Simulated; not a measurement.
# Mg/GaN/Mg: the effect of an inserted layer, part 5 of 6

Aim: how does a layer inserted at one face change the conductance of Mg/GaN/Mg? Both electrodes are Mg hcp(0001); the barrier is GaN wurtzite(0001) (whole bilayers). In the first transport cell, after relaxation, the nearest pair of electrode and barrier is Mg–N at 2.45 Å, at a slant, at the lower face and Mg–Ga at 2.99 Å, at a slant, at the upper one. Added layers are forced onto the same net, whatever their own spacing. All share a net of side 3.22 Å, which strains the lower electrode by +0.9 % and the barrier by +0.0 %, against typed lattice constants near PBE's. The first steps treat the bulk electrodes alone.

PBE DFT, plane waves, PAW files (the session's first sound run).

So far, transmission at the Fermi level (a spin, zone mean): step 4 (transmission over a wide range of energy, inserted clean, atomic planes in the …) 0.0192; step 5 (conductance on a fine mesh, inserted clean, atomic planes in the barrier 8) 0.0192. Also channels of the lower lead: step 4 0.882; step 5 0.901.

### Step 7. T(E) of the junction, inserted 1 monolayer of Pd at the left face, gap between the electrodes 14.65 Å

This step: PBE DFT, plane waves, PAW files; ballistic transmission by layer matching between semi-infinite leads.

System of this step: Mg/1 monolayer of Pd/GaN/Mg. The cell holds 31 atoms: 22 Mg, 1 Pd, 4 N and 4 Ga. Its edges and angles: a = 3.220 Å, b = 3.220 Å, c = 80.315 Å, α = 90.0°, β = 90.0°, γ = 120.0°. Regions: left electrode, 11 atoms (11 Mg); barrier, 9 atoms (1 Pd, 4 N and 4 Ga); right electrode, 11 atoms (11 Mg). Vacuum lies along c.

A wide window again for the changed junction, to set beside the clean one.

Input file input.yaml:

```yaml
crystal:
  lattice:
    - [3.22, 0.0, 0.0]
    - [-1.61, 2.7886018002, 0.0]
    - [0.0, 0.0, 80.3149107432]
  atoms:
    - { symbol: Mg, position: [0.0, 0.0, 0.0871569169] }
    - { symbol: Mg, position: [0.33333333, 0.66666667, 0.1192258926] }
    - { symbol: Mg, position: [0.0, 0.0, 0.1512948682] }
    - { symbol: Mg, position: [0.33333333, 0.66666667, 0.1833638439] }
    - { symbol: Mg, position: [0.0, 0.0, 0.2154328196] }
    - { symbol: Mg, position: [0.33333333, 0.66666667, 0.2475017952] }
    - { symbol: Mg, position: [0.0, 0.0, 0.2795707709] }
    - { symbol: Mg, position: [0.33333333, 0.66666667, 0.3116397466] }
    - { symbol: Mg, position: [0.0, 0.0, 0.3437087223] }
    - { symbol: Mg, position: [0.33333333, 0.66666667, 0.3757776979] }
    - { symbol: Mg, position: [0.0, 0.0, 0.4090088841] }
    - { symbol: Pd, position: [0.33333333, 0.66666667, 0.4321627222] }
    - { symbol: "N", position: [0.66666667, 0.33333333, 0.4562652781] }
    - { symbol: Ga, position: [0.0, 0.0, 0.4634091347] }
    - { symbol: "N", position: [0.0, 0.0, 0.488655094] }
    - { symbol: Ga, position: [0.66666667, 0.33333333, 0.4961211891] }
    - { symbol: "N", position: [0.66666667, 0.33333333, 0.5211953341] }
    - { symbol: Ga, position: [0.0, 0.0, 0.5286981216] }
    - { symbol: "N", position: [0.0, 0.0, 0.5537827234] }
    - { symbol: Ga, position: [0.66666667, 0.33333333, 0.5620400836] }
    - { symbol: Mg, position: [0.0, 0.0, 0.5914611398] }
    - { symbol: Mg, position: [0.33333333, 0.66666667, 0.6242223021] }
    - { symbol: Mg, position: [0.0, 0.0, 0.6562912777] }
    - { symbol: Mg, position: [0.33333333, 0.66666667, 0.6883602534] }
    - { symbol: Mg, position: [0.0, 0.0, 0.7204292291] }
    - { symbol: Mg, position: [0.33333333, 0.66666667, 0.7524982048] }
    - { symbol: Mg, position: [0.0, 0.0, 0.7845671804] }
    - { symbol: Mg, position: [0.33333333, 0.66666667, 0.8166361561] }
    - { symbol: Mg, position: [0.0, 0.0, 0.8487051318] }
    - { symbol: Mg, position: [0.33333333, 0.66666667, 0.8807741074] }
    - { symbol: Mg, position: [0.0, 0.0, 0.9128430831] }
kpoints:
  mp_grid: { grid: [12, 12, 1] }
scf:
  occupations: { method: fermi_dirac, width: 0.1 }
  max_iter: 150
hamiltonian:
  xc: pbe
output:
  transmission:
    kmesh: [12, 12]
    e_range: [-4, 2]
    de: 0.1
    leads: [[4, 6], [25, 27]]
  dos: { projected: true, e_range: [-6, 5], de: 0.05 }
  write_potential: true
  write_density: true
  volumetric_format: npy
  elf: true
```

Started as:

```bash
$ dft run input.yaml --threads 4 --pin off --max-ram 10240MiB --backend cpu --events-out ev --progress --plain --runs-dir out
```

Numbers of over 12 decimals in the logs are rounded to 6 here.

What it wrote:

```text
[...]
Crystal: 31 atoms, lattice volume = 721.172 Å³
Basis set: ecut = 420 eV, 14357 PW (Γ)
Bands: 186, of which v1, the nominal top of the filled ones, is band 155 counted from 1 (154 counted from 0)
Symmetry: 6 space group operations
[...]
k-points: 19 of 144 (time reversal used)
[...]
SCF iter   1: F=—  HF=-65966.362239 eV  |F-HF|=—  |Δ(HF+E_count)|=         —  Δρ=3.12e-3  dr2=1.58e1  ethr=1.77e-3  ⟨swp⟩=8.2  Hψ=13849  notcnv=0  defer=117
[...]
SCF iter   9: F=-65966.300997 eV  HF=-65966.300997 eV  |F-HF|=3.01e-8  |Δ(HF+E_count)|=   9.98e-9  Δρ=1.25e-6  dr2=3.64e-8  ethr=3.23e-11  ⟨swp⟩=14.1  Hψ=14160  notcnv=0
SCF 1 converged in 9 iterations: F = -65966.300997 eV  dr2 = 3.64e-8
[...]
transmission: 136 of 1330 steps passed
transmission: 268 of 1330 steps passed
[...]
transmission: 1330 of 1330 steps passed
[...]
SCF converged after 9 iterations
Free energy (F): -65966.300997 eV
[...]
Internal energy: -65965.932373 eV  (E = F + TS)
E sigma→0 (E₀):  -65966.116685 eV
Entropy (-TS):   -0.368624 eV (-11.891 meV/atom)
Fermi energy:    5.122803 eV
[...]
--- Band table (eV; the first three rows and the last of 19) ---
  k-point 0: bands = [... 151 lower, 3.7942, 4.0395, 4.0395, 4.1375, 4.6512, 4.6512, 4.8376, 4.9632, ... 27 higher]
  k-point 1: bands = [... 151 lower, 3.7638, 3.9609, 3.9910, 4.0792, 4.4816, 4.6039, 4.9993, 5.0837, ... 27 higher]
  k-point 2: bands = [... 151 lower, 3.7590, 3.8498, 4.1985, 4.3211, 4.4887, 4.6797, 5.3456, 5.4447, ... 27 higher]
  k-point 18: bands = [... 151 lower, 4.9837, 5.0181, 5.0566, 5.0700, 5.1184, 5.1916, 5.2177, 5.2334, ... 27 higher]
--- Transmission ---
  basis      : 85 plane waves across, 70 finite elements along
  points     : 19, standing for a mesh of 12 x 12
[...]
channels       : 8.819444e-1 a spin
[...]
slowest decay  : 0.0173 /Å at (0.2500, 0.0000)
[...]
channels       : 8.819444e-1 a spin
[...]
slowest decay  : 0.0169 /Å at (0.2500, 0.0000)
  junction   : crystal 0 to crystal 1, 20.47 to 58.45 Å
    transmission   : 6.545836e-3 a spin
[...]
```

Wall time 3.7 min (4 threads of Arm Neoverse V1, shared host); peak memory 4.4 GiB; 15 min of CPU time.

This step gave:

```yaml
free_energy: -65966.3010 eV
fermi_energy: 5.123 eV
transmission_at_the_fermi_level_a_spin_zone_mean: 0.006546
channels_of_the_lower_lead: 0.8819
channels_of_the_upper_lead: 0.8819
potential_step_in_the_lower_lead: 26.6 meV
potential_step_in_the_upper_lead: 23.3 meV
```

One spin. Table of transmission, zone mean by energy, zero at the Fermi level:

```
energy (eV)  transmission, zone mean
      -4.00                    0.375
      -3.80                    0.321
      -3.60                    0.225
      -3.40                    0.205
      -3.20                    0.271
      -3.00                    0.329
      -2.80                    0.268
      -2.70                    0.339
      -2.60                    0.273
      -2.50                    0.302
      -2.30                    0.160
      -2.10                    0.198
      -1.90                   0.0907
      -1.70                    0.158
      -1.50                   0.0883
      -1.30                   0.0920
      -1.10                   0.0446
      -0.90                   0.0200
      -0.70                   0.0284
      -0.50                   0.0457
      -0.30                   0.0129
      -0.10                  0.00804
       0.00                  0.00655
       0.10                  0.00538
       0.30                  0.00465
       0.60                  0.00411
       0.80                  0.00471
       1.00                  0.00578
       1.20                   0.0103
       1.40                   0.0114
       1.60                   0.0203
       1.80                   0.0233
       2.00                   0.0359
```

One spin. Open channels, zone mean against energy, zero at the Fermi level:

```
energy (eV)  lower lead  upper lead
      -4.00       0.590       0.590
      -3.80       0.590       0.590
      -3.70       0.590       0.590
      -3.50       0.632       0.632
      -3.40       0.632       0.632
      -3.20       0.674       0.674
      -3.00       0.757       0.757
      -2.90       0.757       0.757
      -2.70       0.840       0.840
      -2.50       0.840       0.840
      -2.40       0.840       0.840
      -2.20       0.840       0.840
      -2.10       0.882       0.882
      -1.90       0.965       0.965
      -1.70        1.05        1.05
      -1.60        1.05        1.05
      -1.40           1           1
      -1.20        1.04        1.04
      -1.10        1.04        1.04
      -0.90        1.01        1.01
      -0.80       0.840       0.840
      -0.60       0.757       0.757
      -0.40       0.840       0.840
      -0.30       0.840       0.840
      -0.10       0.840       0.840
       0.00       0.882       0.882
       0.10       0.924       0.924
       0.20       0.896       0.896
       0.40       0.771       0.771
       0.50        1.23        1.23
       0.70        1.27        1.27
       0.90        1.35        1.35
       1.00        1.31        1.31
       1.20        1.23        1.23
       1.40        1.27        1.27
       1.50        1.26        1.26
       1.70        1.34        1.34
       1.80        1.30        1.30
       2.00        1.34        1.34
```

Transmission over k1 and k2. At 0.0000 eV from the Fermi level.

Values, 12 rows by 12 columns:
```
0.002 0.000 0.006 0.008 0.008 0.006 0.000 0.002 0.000 0.000 0.000 0.000
0.000 0.006 0.013 0.007 0.000 0.007 0.013 0.006 0.000 0.000 0.004 0.000
0.000 0.008 0.007 0.000 0.001 0.001 0.000 0.007 0.008 0.000 0.000 0.000
0.000 0.008 0.000 0.001 0.011 0.016 0.011 0.001 0.000 0.008 0.000 0.000
0.002 0.006 0.007 0.001 0.016 0.042 0.042 0.016 0.001 0.007 0.006 0.002
0.003 0.000 0.013 0.000 0.011 0.042 0.140 0.042 0.011 0.000 0.013 0.000
0.002 0.002 0.006 0.007 0.001 0.016 0.042 0.042 0.016 0.001 0.007 0.006
0.000 0.000 0.000 0.008 0.000 0.001 0.011 0.016 0.011 0.001 0.000 0.008
0.000 0.000 0.000 0.000 0.008 0.007 0.000 0.001 0.001 0.000 0.007 0.008
0.000 0.000 0.004 0.000 0.000 0.006 0.013 0.007 0.000 0.007 0.013 0.006
0.002 0.000 0.000 0.000 0.000 0.002 0.000 0.006 0.008 0.008 0.006 0.000
0.003 0.002 0.000 0.000 0.000 0.002 0.003 0.002 0.000 0.000 0.000 0.002
```
Columns: k1 (b1) from -0.5 to 0.417; rows upwards: k2 (b2) from -0.5 to 0.417.

Open channels of the lower lead over k1 and k2. At 0.0000 eV from the Fermi level.

Ten even steps from '_' (0.00) to '@' (3.00):
```
**__--------__****____**
__------__------____@@__
------__----__------____
__--__----------__--__**
**--------------------**
**__--__----------__--__
****--------------------
__**__--__----------__--
--____------__----__----
____@@____------__------
****____****__--------__
****__--__******__--__**
```
Columns: k1 (b1) from -0.5 to 0.417; rows upwards: k2 (b2) from -0.5 to 0.417.

Projected DOS an atom over height of the atomic layer and energy from the Fermi level. Layers: Mg Mg Mg Mg Mg Mg Mg Mg Mg Mg Mg Pd N Ga N Ga N Ga N Ga Mg Mg Mg Mg Mg Mg Mg Mg Mg Mg Mg; projections on atoms miss part of the total, and the computed bands can run out at the top of the range; a column is the mean of 2 neighbouring layers, the last of those left over.

Ten even steps from '0' (0.00 states/eV) to '9' (2.14 states/eV), each cell a mean:
```
0000000000000000
0000000111000000
0000000011000000
0000000001000000
0000000001000000
0000000000000000
0000000000000000
0000000000000000
0000000000000000
0000000000000000
0000021000000000
0000052001000000
1011161101000011
1111171211111111
1111192332111111
1111172332111111
1111132222111111
1111122223111111
1111111112111111
0100001122010010
0000000000000000
0000001110000000
```
Columns: height of the atomic layer (Å) from 8.29 to 73.3 (not evenly spaced); rows upwards: energy from the Fermi level (eV) from -6 to 5.

ELF in the ca plane at fractional y = 1.000, with atoms of Mg and Ga and N within 0.2 Å of it. It is the smooth field of the valence electrons, not physical close to the nuclei.

Ten even steps from '0' (0.04) to '9' (0.80), each cell a mean:
```
76124340377778773044421321001200014985884001
76301211566556774012102221101221123799962012
56542125663102465311233222102554211255421125
35666666652000255544442333103676310011221246
46654456652000355433443232103675310122221136
66510003565323665200013221102332212578642013
76213420467677774024311321101210124899983001
75124241267788872142320321001201015961784001
```
Columns run along c (16.0 Å, from fractional 0.32 to 0.52 of the cell), rows up along a (3.2 Å). Atoms in or near the plane, at fractional coordinates: Mg at (0.34, 0.00), Mg at (0.41, 0.00), Ga at (0.46, 0.00), N at (0.49, 0.00).

Valence density in the ca plane at fractional y = 1.000, with atoms of Mg and Ga and N within 0.2 Å of it. It is the smooth field of the valence electrons, not physical close to the nuclei.

Ten steps, logarithmic in the rise over the least value, from '0' (0 e/Å³) to '9' (36 e/Å³), each cell a mean:
```
00000000016861000000026862134431000148841244
00000000001210000000012321112321000013311123
00000000000000011100011100001110000111100001
00000000000000112110011100000011000111000000
00000000000000112100011100000111000111000000
00000000000000011000011110011211000011100011
00000000003541000000014541123431000125521234
00000000027972000000027973235541000159952345
```
Columns run along c (16.0 Å, from fractional 0.36 to 0.56 of the cell), rows up along a (3.2 Å). Atoms in or near the plane, at fractional coordinates: Mg at (0.41, 0.00), Ga at (0.46, 0.00), N at (0.49, 0.00), Ga at (0.53, 0.00), N at (0.55, 0.00).

Electrostatic potential energy in the ca plane at fractional y = 1.000, with atoms of Mg and Ga and N within 0.2 Å of it. With pseudopotentials it is smooth inside the atoms' cores, unlike the true potential.

Ten even steps from '0' (-48 eV) to '9' (8 eV), each cell a mean:
```
02789999999972005899999975555872038999855556
56899999999987568999999987667998789999976568
89999988899999889998899999889999988999998899
99999988899999999987789999999999877899999999
99999988899999999988899999999999988899999999
78999999999998788999999998778999999999987789
24799999999985237999999986556885369999865557
01689999999971004899999965555771018999855556
```
Columns run along c (16.0 Å, from fractional 0.34 to 0.54 of the cell; values clipped at the 3rd and 97th percentile), rows up along a (3.2 Å). Atoms in or near the plane, at fractional coordinates: Mg at (0.41, 0.00), Ga at (0.46, 0.00), N at (0.49, 0.00), Ga at (0.53, 0.00).

At the Fermi level the transmission is 0.0065, as a zone mean for one spin on this coarse mesh. In the worse lead the potential repeats within 27 meV, which the program flags as too much for a lead, so G carries that doubt.

### Step 8. Conductance, inserted 1 monolayer of Pd at the left face, gap between the electrodes 14.65 Å

The conductance of the changed junction, on the mesh and energies of the first conductance run.

Changes to input.yaml since step 7:

```diff
@@ -46,10 +46,5 @@
   transmission:
-    kmesh: [12, 12]
-    e_range: [-4, 2]
-    de: 0.1
+    kmesh: [30, 30]
+    e_range: [-0.26, 0.27]
+    de: 0.0375
     leads: [[4, 6], [25, 27]]
-  dos: { projected: true, e_range: [-6, 5], de: 0.05 }
-  write_potential: true
-  write_density: true
-  volumetric_format: npy
-  elf: true
```

What it wrote:

```text
[...]
Crystal: 31 atoms, lattice volume = 721.172 Å³
Basis set: ecut = 420 eV, 14357 PW (Γ)
Bands: 186, of which v1, the nominal top of the filled ones, is band 155 counted from 1 (154 counted from 0)
Symmetry: 6 space group operations
[...]
k-points: 19 of 144 (time reversal used)
[...]
SCF iter   1: F=—  HF=-65966.362239 eV  |F-HF|=—  |Δ(HF+E_count)|=         —  Δρ=3.12e-3  dr2=1.58e1  ethr=1.77e-3  ⟨swp⟩=8.2  Hψ=13849  notcnv=0  defer=117
[...]
SCF iter   9: F=-65966.300997 eV  HF=-65966.300997 eV  |F-HF|=3.01e-8  |Δ(HF+E_count)|=   9.98e-9  Δρ=1.25e-6  dr2=3.64e-8  ethr=3.23e-11  ⟨swp⟩=14.1  Hψ=14160  notcnv=0
SCF 1 converged in 9 iterations: F = -65966.300997 eV  dr2 = 3.64e-8
[...]
transmission: 617 of 6097 steps passed
transmission: 1220 of 6097 steps passed
[...]
transmission: 6097 of 6097 steps passed
SCF converged after 9 iterations
Free energy (F): -65966.300997 eV
[...]
Internal energy: -65965.932373 eV  (E = F + TS)
E sigma→0 (E₀):  -65966.116685 eV
Entropy (-TS):   -0.368624 eV (-11.891 meV/atom)
Fermi energy:    5.122803 eV
[...]
--- Band table (eV; the first three rows and the last of 19) ---
  k-point 0: bands = [... 151 lower, 3.7942, 4.0395, 4.0395, 4.1375, 4.6512, 4.6512, 4.8376, 4.9632, ... 27 higher]
  k-point 1: bands = [... 151 lower, 3.7638, 3.9609, 3.9910, 4.0792, 4.4816, 4.6039, 4.9993, 5.0837, ... 27 higher]
  k-point 2: bands = [... 151 lower, 3.7590, 3.8498, 4.1985, 4.3211, 4.4887, 4.6797, 5.3456, 5.4447, ... 27 higher]
  k-point 18: bands = [... 151 lower, 4.9837, 5.0181, 5.0566, 5.0700, 5.1184, 5.1916, 5.2177, 5.2334, ... 27 higher]
--- Transmission ---
  basis      : 85 plane waves across, 67 finite elements along
  points     : 91, standing for a mesh of 30 x 30
[...]
filled         : 34.3 meV under the level at which it is neutral
    channels       : 9.011111e-1 a spin
[...]
slowest decay  : 0.0124 /Å at (0.2333, 0.1000)
[...]
filled         : 33.6 meV under the level at which it is neutral
    channels       : 9.011111e-1 a spin
[...]
slowest decay  : 0.0122 /Å at (0.2333, 0.1000)
  junction   : crystal 0 to crystal 1, 20.47 to 58.45 Å
    transmission   : 6.472937e-3 a spin
[...]
resistance     : 1.7407e-1 Ω µm² beyond half of each lead's own
```

The job ended after 5.6 min (4 threads; peak memory 3.8 GiB; 18 min of CPU time).

This step gave:

```yaml
transmission_at_the_fermi_level_a_spin_zone_mean: 0.006473
channels_of_the_lower_lead: 0.9011
channels_of_the_upper_lead: 0.9011
junction_conductance: 5.70e12 S/m²
error_estimates_by_source_in_the_log_s_order: 0.1, 5.7, 4.9, 12.1, 6.1 %
resistance_area_product_beyond_the_leads: 0.1741 Ω um²
```

One spin. Transmission, zone mean against energy, zero at the Fermi level:

```
energy (eV)  transmission, zone mean
     -0.260                   0.0120
     -0.223                   0.0142
     -0.185                   0.0163
     -0.147                   0.0148
     -0.110                  0.00890
     -0.072                  0.00743
     -0.035                  0.00694
      0.003                  0.00647
      0.040                  0.00610
      0.077                  0.00571
      0.115                  0.00548
      0.152                  0.00527
      0.190                  0.00504
      0.228                  0.00469
      0.265                  0.00450
```

One spin. The open channels, zone mean by energy, zero at the Fermi level:

```
energy (eV)  lower lead  upper lead
     -0.260       0.854       0.854
     -0.223       0.868       0.868
     -0.185       0.888       0.888
     -0.147       0.848       0.848
     -0.110       0.848       0.848
     -0.072       0.828       0.828
     -0.035       0.881       0.881
      0.003       0.901       0.901
      0.040       0.888       0.888
      0.077       0.901       0.901
      0.115       0.914       0.928
      0.152       0.968       0.968
      0.190        1.02        1.02
      0.228       0.983       0.983
      0.265       0.943       0.943
```

Transmission over k1 and k2. At 0.0025 eV from the Fermi level.

Values, 12 rows by 16 columns, each cell a mean:
```
0.003 0.002 0.002 0.004 0.005 0.005 0.004 0.003 0.003 0.002 0.001 0.000 0.001 0.001 0.000 0.001
0.001 0.003 0.010 0.011 0.007 0.006 0.007 0.011 0.009 0.003 0.001 0.000 0.001 0.003 0.001 0.000
0.001 0.007 0.010 0.003 0.000 0.000 0.001 0.000 0.004 0.008 0.007 0.002 0.001 0.002 0.002 0.001
0.001 0.007 0.007 0.000 0.002 0.006 0.010 0.009 0.004 0.001 0.003 0.008 0.003 0.000 0.000 0.000
0.001 0.006 0.008 0.000 0.003 0.013 0.027 0.038 0.028 0.012 0.003 0.001 0.008 0.005 0.001 0.002
0.003 0.003 0.011 0.004 0.002 0.012 0.032 0.079 0.093 0.038 0.014 0.003 0.003 0.011 0.003 0.003
0.002 0.002 0.005 0.010 0.002 0.003 0.015 0.038 0.072 0.050 0.023 0.007 0.001 0.006 0.009 0.002
0.001 0.001 0.000 0.005 0.007 0.002 0.002 0.010 0.020 0.023 0.017 0.007 0.001 0.001 0.010 0.003
0.000 0.000 0.000 0.001 0.003 0.008 0.004 0.001 0.002 0.004 0.004 0.002 0.000 0.003 0.010 0.003
0.000 0.001 0.003 0.003 0.000 0.002 0.006 0.010 0.006 0.002 0.000 0.000 0.003 0.010 0.010 0.003
0.001 0.000 0.001 0.002 0.000 0.000 0.001 0.002 0.006 0.009 0.009 0.009 0.009 0.009 0.004 0.001
0.003 0.002 0.000 0.000 0.000 0.000 0.001 0.003 0.003 0.002 0.001 0.002 0.002 0.001 0.001 0.003
```
Columns: k1 (b1) from -0.5 to 0.467; rows upwards: k2 (b2) from -0.5 to 0.467.

G = 5.7e12 S/m² (1/G = 0.175 Ω µm²), 0.35 times the clean junction. The largest error estimate is 12 %, from the leads' potential steps. In the worse lead the potential repeats within 27 meV, which the program flags as too much for a lead, so G carries that doubt.

(Continued in part 6 of 6.)

[Logs are printed without paths, hosts, clocks, repeated set-up lines and the standing remarks that a program may print on its own settings, such as how far it seeks lower states.]

[Hosts, paths, dates, database ids (printed as entryN), source tags and the programs' standing remarks are cut or masked in the printed files.]
